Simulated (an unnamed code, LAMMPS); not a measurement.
# Glassy 57SiO2-43MgO (mol %) (59 atoms) in motion, part 3 of 3

How do the atoms of glassy 57SiO2-43MgO (mol %) (59 atoms) move, and what local order do they keep?

unnamed code; Kohn-Sham DFT, PBE, PAW (set soft_2), plane waves.

The cell: 13 Si, 10 Mg and 36 O. The quench rate of 5 K/ps is orders of magnitude faster than experiment. The starting topology of bonds comes from the classical model. Sampling is at Γ alone, for a cell whose shortest periodic width is 9 Å.

So far, density (g/cm³): step 4 (structure statistics late in the run) 2.62.

## Step 5: Single point at the last frame (continued)

Local excerpt of 11 atoms (numbers count through the whole input) about O51, which has 4 bonded neighbours where the commonest count for O is 3; x, y, z are measured from there.

```csv
atom,x,y,z,distance (Å),bonds,Löwdin charge (e),Fx,Fy,Fz (eV/Å)
O51,0.00,0.00,0.00,0.00,4,-1.05,1.22,-0.11,0.63
Si4,-1.08,-0.43,-1.13,1.62,4,1.62,-1.12,0.36,-0.69
Mg14,1.73,-1.22,0.26,2.13,5,1.63,0.44,0.28,-0.47
Mg20,1.17,1.90,0.64,2.32,5,1.62,-0.76,-0.09,-0.48
Mg16,-1.63,0.49,1.60,2.34,5,1.64,-0.33,0.34,-0.86
O27,-2.46,-0.26,-0.24,2.49,4,-1.09,-0.23,-0.19,0.29
O50,-0.68,-1.85,-1.78,2.66,2,-0.79,-1.89,2.68,0.49
O44,-0.29,1.85,2.20,2.89,3,-1.06,0.99,-1.16,-2.29
O32,-1.38,0.47,-2.50,2.90,3,-1.08,0.40,0.59,-0.25
O35,2.62,0.63,1.09,2.91,3,-1.05,-0.91,-0.91,-0.44
O37,-1.26,2.57,-0.76,2.96,3,-1.03,-0.16,-1.04,-0.12
```

The column of bonds counts only the pairs O-Si within 2.12 Å, O-Mg within 2.58 Å; other neighbours, such as metal atoms beside each other in a compound, aren't counted, and periodic images can show an atom twice.

## Step 6: Changed: scf.occupations.method = "cold" and scf.occupations.width = 0.3

Changed here: scf.occupations.method = "cold" and scf.occupations.width = 0.3.

Contents of input.yaml:

```yaml
crystal:
  lattice:
    - [9.08761, 0.0, 0.0]
    - [0.0, 9.08761, 0.0]
    - [0.0, 0.0, 9.08761]
  atoms:
    [... the 59 atom lines of step 5 ...]
kpoints:
  mp_grid: { grid: [1, 1, 1] }
hamiltonian:
  xc: pbe
scf:
  occupations: { method: cold, width: 0.3 }
output:
  forces: true
  stress: true
  populations: intrinsic
  dos:
    method: { smearing: { sigma: 0.08 } }
    de: 0.1
    projected: { site_lists: { Mg: [Mg], O: [O], Si: [Si] } }
  eigenvalues: true
```

Launch:

```sh
> dft run input.yaml --threads 4 --pin off --max-ram 8192MiB --backend cpu --events-out ev --progress --plain --runs-dir out
```

Numbers of over 12 decimals in the logs are rounded to 6 here.

The program printed:

```text
[...]
Crystal: 59 atoms, lattice volume = 750.497 Å³
Basis set: ecut = 420 eV, 14771 PW (Γ), exchange–correlation on 128×128×128 points (8 copies of the dense FFT grid, shifted against one another)
Bands: 243, of which v1, the nominal top of the filled ones, is band 184 counted from 1 (183 counted from 0)
Symmetry: 1 space group operations
[...]
k-points: 1
[...]
SCF iter   1: F=—  HF=-47998.013007 eV  |F-HF|=—  |Δ(HF+E_count)|=         —  Δρ=1.92e-3  dr2=2.66e-2  ethr=1.77e-3  ⟨swp⟩=6.0  Hψ=1084  notcnv=0
[...]
SCF iter   9: F=-47998.020009 eV  HF=-47998.020009 eV  |F-HF|=3.89e-9  |Δ(HF+E_count)|=   3.78e-8  S|Δr|=    0.00e0  Δρ=1.57e-6  dr2=1.65e-8  ethr=2.72e-11  ⟨swp⟩=4.0  Hψ=718  notcnv=0
SCF 1 converged in 9 iterations: F = -47998.020009 eV  dr2 = 1.65e-8
[...]
SCF converged after 9 iterations
Stability not checked: this state was not tested for a lower state beside it, because cold or Methfessel-Paxton smearing, or corrected tetrahedra, fill the levels in a way that the test cannot read (fill_not_monotonic; see scf.lower_state_search)
Free energy (F): -47998.020009 eV
[...]
Internal energy: -47998.020009 eV  (E = F + TS)
E sigma→0 (E₀):  -47998.020009 eV
Fermi energy:    6.027070 eV
Step filling:    the computed levels leave a gap of 3.9182 eV = 13.1 smearing widths at the electron count; against every level under it full and every level over it empty, smearing changes F+E_penalty+E_count by +1.28e-20 meV and its σ→0 estimate by -3.59e-17 meV
[...]
--- Forces (eV/Å), atoms counted from 1 ---
  atom   1  Si    -1.12560539    -0.61918704    -0.55087997
  atom   2  Si     0.39484605    -0.60117882     2.42988054
  atom   3  Si    -1.92333375     0.67804517     0.71355036
  atom   4  Si    -1.11524129     0.36383696    -0.68814381
  atom   5  Si     3.14226935    -1.38567008    -1.13635800
  atom   6  Si     1.07283521    -0.24664771     0.88393597
  atom   7  Si     0.13809919     1.89763190    -1.49539023
  atom   8  Si    -0.86547400     0.61911904    -0.94875103
  atom   9  Si    -0.20463645    -1.20066678     2.24378012
  atom  10  Si     1.08064059     1.14212842    -1.32721228
  atom  11  Si     0.08393342    -0.89710721    -0.31993274
  atom  12  Si     1.87330311    -0.34569167    -0.89358633
  atom  13  Si     0.95400236    -3.00810086     1.42411345
  atom  14  Mg     0.44015206     0.27506748    -0.47348352
[...]
atom  58  O     -0.80277850     0.57598864    -0.22756539
  atom  59  O     -0.90998517     0.91073660    -0.77663858
  max |Σ_I F_I| component: 5.58e-5 eV/Å
--- Stress (GPa, compression-positive) ---
       -2.381566      -0.258119       0.339634
       -0.258117       5.050898       1.091029
        0.339632       1.091030       1.622454
  P = ⅓ Tr σ = 1.4306 GPa (14.306 kbar)
--- Band table (eV) ---
[...]
--- intrinsic populations: 59 sites ---
  site symbol       q [e]
     0     Si      2.3387
     1     Si      2.2777
     2     Si      2.3849
[...]
58      O      6.9588
  spilling = -0.000000 (of n_electrons = 368.000000)
```

Elapsed: 5.3 s, on 4 threads of Arm Neoverse V2, shared host; peak memory 0.85 GiB; 19 s of CPU time.

Forces differ from those of the single point at the last frame by 0.002 meV/Å r.m.s., 2.0e-4 % of their size.

## Step 7: Results

| Quantity | Value |
| --- | --- |
| mean temperature, second half | 423.3 K |
| temperature swing, second half | 34.73 K |
| slope of the conserved energy against time, by least squares | -0.1906 meV/atom/ps |
| free energy per atom | -813.5258 eV/atom |
| pressure | 1.431 GPa |
| r.m.s. force component | 0.9203 eV/Å |
| gap (highest filled to lowest empty level) | 3.918 eV |
| wall time of the 3 DFT runs | 6.5 min |

Over the second half of 200 fs the temperature averages 423 K with swings of 35 K r.m.s. The conserved energy stays within 0.10 meV/atom, peak to peak. The count of bonds goes from 97 in the first frame to 98 in the last, by one set of cutoffs: 1 pairs passed out of them and 2 came within. The run spans 0.20 ps, too short for its means to be equilibrium values. Counting bonds as in the table, 60 % of Mg atoms have 5, 56 % of O atoms have 3 and all Si atoms have 4 bonded neighbours. 44 % of the oxygens bridge two formers (Si) and 56 % are non-bridging. The highest filled and lowest empty levels differ by 3.92 eV (at Γ alone); a semilocal functional tends to put such gaps too low. In a disordered cell it changes from sample to sample, and tail or defect levels can set it.

What to keep in mind: The network of bonds at the start is that of the classical potential that made the cell; in DFT 1 of its 97 bonded pairs passed out of the cutoffs and 2 came within them. The stress is far from hydrostatic: its diagonal is -2.4, 5.1, 1.6 GPa, compression counted positive. The pressure of a single frame lacks the kinetic term, about 0.46 GPa here.

[Logs are printed without paths, hosts, clocks, repeated set-up lines and the standing remarks that a program may print on its own settings, such as how far it seeks lower states.]

[Hosts, paths, dates, database ids (printed as entryN), source tags and the programs' standing remarks are cut or masked in the printed files.]
